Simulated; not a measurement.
# Ba2NaSe2Cl: complex band structure, part 3 of 3

Wanted: the relaxed cell of Ba2NaSe2Cl, its band edges and its decay constants. It is built by putting Se for O, Na for Cu in the Ba2CuClO2 structure of space group R-3m, with the volume rescaled by atomic radii. The parent structure comes from the Materials Project.

PBE DFT, plane waves, PAW files (the session's first sound run).

So far, gap on the k-mesh (eV): step 3 (the bulk crystal and its band edges, PBE) 2.40; step 6 (r2SCAN, cutoff 500 eV) 2.79.

The structure was built from a prototype and need not be the compound's stable phase.

## 7. Complex bands at another level, cutoff 500 eV

This step: r2SCAN DFT, plane waves, PAW files; complex bands by layer matching along the plane's normal.

The complex bands at that level, over its own gap, at (0, 0) and (0, -0.5).

Contents of input.yaml:

```yaml
crystal:
  lattice:
    - [4.930344214, 0.0, 0.0]
    - [2.465172107, 4.269803339, 0.0]
    - [2.465172107, 1.42326778, 12.003365894]
  atoms:
    - { symbol: Ba, position: [0.7227304132, 0.7227304132, 0.8318087604] }
    - { symbol: Ba, position: [0.2772695868, 0.2772695868, 0.1681912396] }
    - { symbol: Na, position: [0.5, 0.5, 0.5] }
    - { symbol: Cl, position: [0.0, 0.0, 0.0] }
    - { symbol: Se, position: [0.5752653116, 0.5752653116, 0.2742040652] }
    - { symbol: Se, position: [0.4247346884, 0.4247346884, 0.7257959348] }
kpoints:
  mp_grid: { grid: [6, 6, 6] }
scf:
  occupations: { method: fixed }
hamiltonian:
  xc: r2scan
output:
  eigenvalues: true
  transmission:
    leads: [[0, 0]]
    kpoints: [[0.0, 0.0], [0.0, -0.5]]
    e_range: [-1.0, 3.79]
    de: 0.12
```

The run is started by

```
$ dft run input.yaml --threads 2 --pin off --max-ram 4096MiB --backend cpu --events-out ev --progress --plain --runs-dir out
```

Numbers of over 12 decimals in the logs are rounded to 6 here.

The program printed:

```text
[...]
Crystal: 6 atoms, lattice volume = 252.690 Å³
Basis set: ecut = 500 eV, 6361 PW (Γ), exchange–correlation on 144×144×360 points (64 copies of the dense FFT grid, shifted against one another)
Bands: 41, of which v1, the nominal top of the filled ones, is band 34 counted from 1 (33 counted from 0)
Symmetry: 12 space group operations
[...]
k-points: 32 of 216
[...]
SCF iter   1: F=—  HF=-25469.274700 eV  |F-HF|=—  |Δ(HF+E_count)|=         —  Δρ=5.04e-3  dr2=1.17e-1  dr2_τ=1.76e-2  ethr=1.77e-3  ⟨swp⟩=5.2  Hψ=4663  notcnv=0  defer=139
[...]
SCF iter   8: F=-25469.348438 eV  HF=-25469.348438 eV  |F-HF|=1.61e-8  |Δ(HF+E_count)|=   1.46e-7  Δρ=1.64e-6  dr2=8.90e-9  dr2_τ=2.77e-10  ethr=1.47e-10  ⟨swp⟩=14.5  Hψ=6751  notcnv=0
SCF 1 converged in 8 iterations: F = -25469.348438 eV  dr2 = 8.90e-9
[...]
transmission: 17 of 34 steps passed
transmission: 34 of 34 steps passed
SCF converged after 8 iterations
Free energy (F): -25469.348438 eV
[...]
Internal energy: -25469.348438 eV  (E = F + TS)
E sigma→0 (E₀):  -25469.348438 eV
Fermi energy:    2.763833 eV
[...]
--- Band table (eV; the first three rows and the last of 32) ---
  k-point 0: bands = [... 30 lower, 2.5144, 2.5144, 2.6023, 2.6023, 5.5498, 6.7795, 7.2885, 7.2885, ... 3 higher]
  k-point 1: bands = [... 30 lower, 2.5123, 2.5123, 2.6045, 2.6045, 5.6163, 6.6718, 7.2895, 7.2895, ... 3 higher]
  k-point 2: bands = [... 30 lower, 2.5083, 2.5083, 2.6087, 2.6087, 5.8034, 6.4047, 7.2916, 7.2916, ... 3 higher]
  k-point 31: bands = [... 30 lower, 2.4188, 2.5281, 2.5697, 2.5706, 6.9852, 7.0340, 7.3483, 7.6770, ... 3 higher]
--- Transmission ---
  basis      : 211 plane waves across, 17 finite elements along
  points     : 2, as listed
[...]
channels       : 0.000000e0 a spin
[...]
slowest decay  : 0.3287 /Å at (0.0000, 0.0000)
```

Wall time 52 s (2 threads of Arm Neoverse V2, shared host); peak memory 1.4 GiB; 1.7 min of CPU time.

This step gave:

```
level to which the leads are filled                       : 1.393 eV from the Fermi level
decay constant at the filling level, zone centre          : 0.3287 Å⁻¹
decay constant at the filling level, slowest listed point : 0.3287 Å⁻¹
```

K parallel (0, 0); values up to 1.5 1/Å, a degenerate pair printed once or twice; energies at which all values exceed this have no row. The Im kz of the slowest decaying states by energy, zero at the highest filled level on the SCF mesh:

| energy (eV) | decay 1 (Å⁻¹) | decay 2 (Å⁻¹) | decay 3 (Å⁻¹) | decay 4 (Å⁻¹) |
| --- | --- | --- | --- | --- |
| -1.00 | 0.706 | 0.900 | 1.12 | 1.18 |
| -0.76 | 0.0798 | 0.637 | 0.878 | 1.10 |
| -0.64 | 0.591 | 0.867 | 1.10 | 1.15 |
| -0.40 | 0.172 | 0.442 | 0.846 | 1.08 |
| -0.28 | 0.224 | 0.237 | 0.835 | 1.08 |
| -0.04 | 0.283 | 0.395 | 0.815 | 1.06 |
| 0.08 | 0.302 | 0.485 | 0.806 | 1.05 |
| 0.32 | 0.328 | 0.575 | 0.787 | 1.04 |
| 0.44 | 0.336 | 0.603 | 0.778 | 1.03 |
| 0.68 | 0.345 | 0.641 | 0.760 | 1.01 |
| 0.92 | 0.346 | 0.666 | 0.744 | 0.994 |
| 1.04 | 0.344 | 0.675 | 0.735 | 0.985 |
| 1.28 | 0.335 | 0.687 | 0.719 | 0.962 |
| 1.40 | 0.329 | 0.692 | 0.711 | 0.949 |
| 1.64 | 0.311 | 0.696 | 0.697 | 0.923 |
| 1.76 | 0.299 | 0.688 | 0.698 | 0.909 |
| 2.00 | 0.271 | 0.672 | 0.697 | 0.881 |
| 2.24 | 0.232 | 0.656 | 0.694 | 0.852 |
| 2.36 | 0.208 | 0.648 | 0.691 | 0.837 |
| 2.60 | 0.142 | 0.632 | 0.683 | 0.806 |
| 2.72 | 0.0855 | 0.624 | 0.678 | 0.789 |
| 2.96 | 0.607 | 0.666 | 0.756 | 0.800 |
| 3.08 | 0.598 | 0.659 | 0.738 | 0.785 |
| 3.32 | 0.0125 | 0.581 | 0.643 | 0.700 |
| 3.44 | 0.571 | 0.634 | 0.680 | 0.736 |
| 3.68 | 0.553 | 0.613 | 0.636 | 0.698 |

K parallel (0, -0.5); values up to 1.5 1/Å, a degenerate pair printed once or twice; energies at which all values exceed this have no row. The Im kz of the slowest decaying states by energy, zero at the highest filled level on the SCF mesh:

| energy (eV) | decay 1 (Å⁻¹) | decay 2 (Å⁻¹) | decay 3 (Å⁻¹) | decay 4 (Å⁻¹) |
| --- | --- | --- | --- | --- |
| -1.00 | 0.316 | 0.494 | 0.802 | 1.08 |
| -0.76 | 0.0728 | 0.395 | 0.752 | 1.08 |
| -0.52 | 0.153 | 0.273 | 0.683 | 1.08 |
| -0.28 | 0.0640 | 0.271 | 0.569 | 1.10 |
| -0.04 | 0.108 | 0.208 | 0.397 | 1.17 |
| 0.20 | 0.308 | 0.464 | 0.523 | 1.18 |
| 0.44 | 0.354 | 0.504 | 0.636 | 1.06 |
| 0.68 | 0.383 | 0.529 | 0.695 | 0.984 |
| 0.92 | 0.401 | 0.546 | 0.732 | 0.929 |
| 1.16 | 0.412 | 0.556 | 0.756 | 0.881 |
| 1.40 | 0.418 | 0.562 | 0.771 | 0.836 |
| 1.52 | 0.420 | 0.563 | 0.777 | 0.813 |
| 1.76 | 0.421 | 0.565 | 0.768 | 0.784 |
| 2.00 | 0.419 | 0.566 | 0.719 | 0.787 |
| 2.24 | 0.414 | 0.572 | 0.659 | 0.786 |
| 2.48 | 0.408 | 0.585 | 0.782 | 1.14 |
| 2.72 | 0.400 | 0.550 | 0.776 | 1.12 |
| 2.96 | 0.394 | 0.508 | 0.767 | 1.09 |
| 3.20 | 0.404 | 0.448 | 0.757 | 1.06 |
| 3.44 | 0.349 | 0.458 | 0.744 | 1.03 |
| 3.68 | 0.255 | 0.470 | 0.730 | 0.997 |

At the listed wavevectors the last open channel is at -0.16 eV and the next at +2.84 eV on the grid. At +1.40 eV, the grid energy nearest the filling level (the middle of the gap on the SCF mesh), the slowest state at the listed wavevectors decays with κ = 0.329 Å⁻¹, its amplitude falling by e over 3.0 Å; the first such run, plane (001), gave 0.300 Å⁻¹ over as many of its listed wavevectors.

## 8. A repeat with changed settings

This step: PBE DFT, plane waves, PAW files; complex bands by layer matching along the plane's normal; changed: output.transmission.kpoints = [[0, 0]], output.transmission.kmesh = [4, 4], scf.max_iter = 80.

This run repeats an earlier one, its twin (the complex run, plane (001)), with three settings changed (output.transmission.kpoints, scf.max_iter, output.transmission.kmesh; files written aside). The setting was drawn as a possible misstep, on purpose. Where the input is shown as a difference, that is against the step before, not the twin.

input.yaml: that of step 7 with these lines changed.

```diff
@@ -16,4 +16,5 @@
   occupations: { method: fixed }
+  max_iter: 80
 hamiltonian:
-  xc: r2scan
+  xc: pbe
 output:
@@ -22,4 +23,5 @@
     leads: [[0, 0]]
-    kpoints: [[0.0, 0.0], [0.0, -0.5]]
-    e_range: [-1.0, 3.79]
-    de: 0.12
+    kpoints: [[0, 0]]
+    e_range: [-1.0, 3.4]
+    de: 0.11
+    kmesh: [4, 4]
```

The program printed:

```text
Error: inconsistent input (output.transmission.kmesh, output.transmission.kpoints): both name the wavevectors across the current: give one
```

It took 0.06 s on 2 threads; peak memory 0.08 GiB.

The input was rejected at the start.

The program's message: “Error: inconsistent input (output.transmission.kmesh, output.transmission.kpoints): both name the wavevectors across the current: give one”

The change that led to it: output.transmission.kpoints = [[0, 0]] and output.transmission.kmesh = [4, 4].

## 9. The same cell, other settings

This step: PBE DFT, plane waves, PAW files; complex bands by layer matching along the plane's normal; changed: output.transmission.e_range = [-0.5, 0.5], output.transmission.de = 0.02.

This run repeats an earlier one, its twin (the complex run, plane (001)), with two settings changed (output.transmission.e_range, output.transmission.de; files written aside). It is meant to test what the energy window and step decide. Where the input is shown as a difference, that is against the step before, not the twin.

input.yaml: that of step 8 with these lines changed.

```diff
@@ -16,3 +16,2 @@
   occupations: { method: fixed }
-  max_iter: 80
 hamiltonian:
@@ -23,5 +22,4 @@
     leads: [[0, 0]]
-    kpoints: [[0, 0]]
-    e_range: [-1.0, 3.4]
-    de: 0.11
-    kmesh: [4, 4]
+    kpoints: [[0.0, 0.0], [0.0, -0.5], [0.5, 0.0]]
+    e_range: [-0.5, 0.5]
+    de: 0.02
```

The program printed:

```text
[...]
Crystal: 6 atoms, lattice volume = 252.690 Å³
Basis set: ecut = 420 eV, 4931 PW (Γ)
Bands: 41, of which v1, the nominal top of the filled ones, is band 34 counted from 1 (33 counted from 0)
Symmetry: 12 space group operations
[...]
k-points: 32 of 216
[...]
SCF iter   1: F=—  HF=-25413.687296 eV  |F-HF|=—  |Δ(HF+E_count)|=         —  Δρ=1.11e-3  dr2=1.17e-2  ethr=1.77e-3  ⟨swp⟩=5.7  Hψ=5067  notcnv=0  defer=132
[...]
SCF iter   7: F=-25413.686458 eV  HF=-25413.686458 eV  |F-HF|=8.35e-8  |Δ(HF+E_count)|=   1.07e-6  Δρ=3.04e-6  dr2=5.12e-8  ethr=1.47e-10  ⟨swp⟩=13.8  Hψ=7231  notcnv=0
SCF 1 converged in 7 iterations: F = -25413.686458 eV  dr2 = 5.12e-8
[...]
transmission: 15 of 45 steps passed
transmission: 30 of 45 steps passed
transmission: 45 of 45 steps passed
SCF converged after 7 iterations
Free energy (F): -25413.686458 eV
[...]
Internal energy: -25413.686458 eV  (E = F + TS)
E sigma→0 (E₀):  -25413.686458 eV
Fermi energy:    3.005856 eV
[...]
--- Band table (eV; the first three rows and the last of 32) ---
  k-point 0: bands = [... 30 lower, 2.7510, 2.7510, 2.8463, 2.8463, 5.4093, 6.6974, 7.1223, 7.1223, ... 3 higher]
  k-point 1: bands = [... 30 lower, 2.7489, 2.7489, 2.8486, 2.8486, 5.4788, 6.5776, 7.1233, 7.1233, ... 3 higher]
  k-point 2: bands = [... 30 lower, 2.7448, 2.7448, 2.8530, 2.8530, 5.6740, 6.2902, 7.1251, 7.1251, ... 3 higher]
  k-point 31: bands = [... 30 lower, 2.6670, 2.7763, 2.7980, 2.8005, 6.8653, 6.9281, 7.1552, 7.5515, ... 3 higher]
--- Transmission ---
  basis      : 187 plane waves across, 15 finite elements along
  points     : 3, as listed
[...]
channels       : 0.000000e0 a spin
[...]
slowest decay  : 0.3125 /Å at (0.0000, 0.0000)
```

Run time: 42 s. Hardware: 2 threads; peak memory 0.78 GiB; 82 s of CPU time.

This step gave:

- free energy: -25413.6865 eV
- Fermi energy: 3.006 eV
- gap on the k-mesh: 2.403 eV
- level to which the leads are filled: 1.202 eV from the Fermi level

K parallel (0, 0); values up to 1.5 1/Å, a degenerate pair printed once or twice; energies at which all values exceed this have no row. Im kz of the slowest decaying states against energy, zero at the highest filled level on the SCF mesh:

| energy (eV) | decay 1 (Å⁻¹) | decay 2 (Å⁻¹) | decay 3 (Å⁻¹) | decay 4 (Å⁻¹) |
| --- | --- | --- | --- | --- |
| -0.5000 | 0.0598 | 0.509 | 0.843 | 1.08 |
| -0.4600 | 0.109 | 0.482 | 0.840 | 1.07 |
| -0.4000 | 0.152 | 0.431 | 0.834 | 1.07 |
| -0.3600 | 0.173 | 0.387 | 0.830 | 1.07 |
| -0.3000 | 0.198 | 0.279 | 0.825 | 1.06 |
| -0.2600 | 0.211 | 0.821 | 1.06 | 1.09 |
| -0.2000 | 0.207 | 0.229 | 0.816 | 1.06 |
| -0.1600 | 0.0357 | 0.239 | 0.813 | 1.05 |
| -0.1000 | 0.252 | 0.302 | 0.807 | 1.05 |
| -0.0600 | 0.259 | 0.364 | 0.804 | 1.05 |
| 0.0000 | 0.269 | 0.423 | 0.799 | 1.04 |
| 0.0600 | 0.278 | 0.464 | 0.794 | 1.04 |
| 0.1000 | 0.283 | 0.486 | 0.790 | 1.04 |
| 0.1600 | 0.290 | 0.513 | 0.785 | 1.03 |
| 0.2000 | 0.294 | 0.528 | 0.782 | 1.03 |
| 0.2400 | 0.298 | 0.542 | 0.779 | 1.03 |
| 0.3000 | 0.302 | 0.559 | 0.774 | 1.02 |
| 0.3600 | 0.306 | 0.575 | 0.769 | 1.02 |
| 0.4000 | 0.308 | 0.584 | 0.766 | 1.02 |
| 0.4400 | 0.310 | 0.592 | 0.763 | 1.01 |
| 0.5000 | 0.313 | 0.603 | 0.758 | 1.01 |

K parallel (0, -0.5); values up to 1.5 1/Å, a degenerate pair printed once or twice; energies at which all values exceed this have no row. The Im kz of the slowest decaying states by energy, zero at the highest filled level on the SCF mesh:

| energy (eV) | decay 1 (Å⁻¹) | decay 2 (Å⁻¹) | decay 3 (Å⁻¹) | decay 4 (Å⁻¹) |
| --- | --- | --- | --- | --- |
| -0.500 | 0.152 | 0.272 | 0.664 | 1.06 |
| -0.460 | 0.168 | 0.264 | 0.649 | 1.06 |
| -0.400 | 0.149 | 0.255 | 0.623 | 1.06 |
| -0.340 | 0.251 | 0.593 | 1.07 | 1.25 |
| -0.300 | 0.0267 | 0.258 | 0.569 | 1.07 |
| -0.260 | 0.0934 | 0.277 | 0.543 | 1.07 |
| -0.200 | 0.314 | 0.493 | 1.08 | 1.26 |
| -0.140 | 0.0503 | 0.347 | 0.423 | 1.09 |
| -0.100 | 0.140 | 0.353 | 0.366 | 1.10 |
| -0.060 | 0.182 | 0.229 | 0.383 | 1.11 |
| 0.000 | 0.00688 | 0.223 | 0.404 | 1.13 |
| 0.060 | 0.252 | 0.345 | 0.423 | 1.17 |
| 0.100 | 0.267 | 0.413 | 0.433 | 1.19 |
| 0.140 | 0.280 | 0.443 | 0.460 | 1.18 |
| 0.200 | 0.296 | 0.456 | 0.511 | 1.17 |
| 0.260 | 0.310 | 0.468 | 0.549 | 1.16 |
| 0.300 | 0.318 | 0.475 | 0.570 | 1.15 |
| 0.340 | 0.326 | 0.481 | 0.588 | 1.15 |
| 0.400 | 0.335 | 0.490 | 0.611 | 1.09 |
| 0.460 | 0.344 | 0.498 | 0.630 | 1.05 |
| 0.500 | 0.349 | 0.503 | 0.641 | 1.03 |

K parallel (0.5, 0); values up to 1.5 1/Å, a degenerate pair printed once or twice; energies at which all values exceed this have no row. Table of Im kz of the slowest decaying states by energy, zero at the highest filled level on the SCF mesh:

| energy (eV) | decay 1 (Å⁻¹) | decay 2 (Å⁻¹) | decay 3 (Å⁻¹) | decay 4 (Å⁻¹) |
| --- | --- | --- | --- | --- |
| -0.500 | 0.152 | 0.272 | 0.664 | 1.06 |
| -0.460 | 0.168 | 0.264 | 0.649 | 1.06 |
| -0.420 | 0.162 | 0.257 | 0.632 | 1.06 |
| -0.380 | 0.127 | 0.252 | 0.613 | 1.07 |
| -0.340 | 0.251 | 0.593 | 1.07 | 1.25 |
| -0.300 | 0.0267 | 0.258 | 0.569 | 1.07 |
| -0.260 | 0.0934 | 0.277 | 0.543 | 1.07 |
| -0.220 | 0.0581 | 0.302 | 0.511 | 1.08 |
| -0.180 | 0.326 | 0.472 | 1.08 | 1.26 |
| -0.140 | 0.0503 | 0.347 | 0.423 | 1.09 |
| -0.100 | 0.140 | 0.353 | 0.366 | 1.10 |
| -0.060 | 0.182 | 0.229 | 0.383 | 1.11 |
| -0.020 | 0.00587 | 0.211 | 0.397 | 1.12 |
| 0.000 | 0.00688 | 0.223 | 0.404 | 1.13 |
| 0.020 | 0.221 | 0.233 | 0.411 | 1.14 |
| 0.060 | 0.252 | 0.345 | 0.423 | 1.17 |
| 0.100 | 0.267 | 0.413 | 0.433 | 1.19 |
| 0.140 | 0.280 | 0.443 | 0.460 | 1.18 |
| 0.180 | 0.291 | 0.452 | 0.496 | 1.17 |
| 0.220 | 0.301 | 0.460 | 0.525 | 1.16 |
| 0.260 | 0.310 | 0.468 | 0.549 | 1.16 |
| 0.300 | 0.318 | 0.475 | 0.570 | 1.15 |
| 0.340 | 0.326 | 0.481 | 0.588 | 1.15 |
| 0.380 | 0.332 | 0.487 | 0.603 | 1.11 |
| 0.420 | 0.338 | 0.493 | 0.617 | 1.08 |
| 0.460 | 0.344 | 0.498 | 0.630 | 1.05 |
| 0.500 | 0.349 | 0.503 | 0.641 | 1.03 |

## 10. What came out

```
band gap                                         : 2.40 eV
least decay constant at mid-gap, normal to (001) : 0.300 Å⁻¹
least decay constant on a mesh, normal to (001)  : 0.300 Å⁻¹
least decay constant, r2SCAN                     : 0.329 Å⁻¹
```

In words: With PBE, the slowest decay at the wavevectors tried is κ = 0.300 Å⁻¹, normal to (001). Through such a film the transmission near mid-gap falls as exp(−2κd), a factor of ten every 3.8 Å. A free electron under a barrier of half the gap would need a mass of 0.29 mₑ to decay at this rate. With r2SCAN the gap goes from 2.40 to 2.79 eV and the decay constant, over the first 2 listed wavevectors, from 0.300 to 0.329 Å⁻¹. The compound is made up by substitution; its stability against other phases and against distortions of the cell's symmetry was not tested. A semilocal functional narrows gaps, so real decay constants are likely larger.

[Logs are printed without paths, hosts, clocks, repeated set-up lines and the standing remarks that a program may print on its own settings, such as how far it seeks lower states.]

[Hosts, paths, dates, database ids (printed as entryN), source tags and the programs' standing remarks are cut or masked in the printed files.]

[New means built here by substitution; the compound itself may be known and measured.]
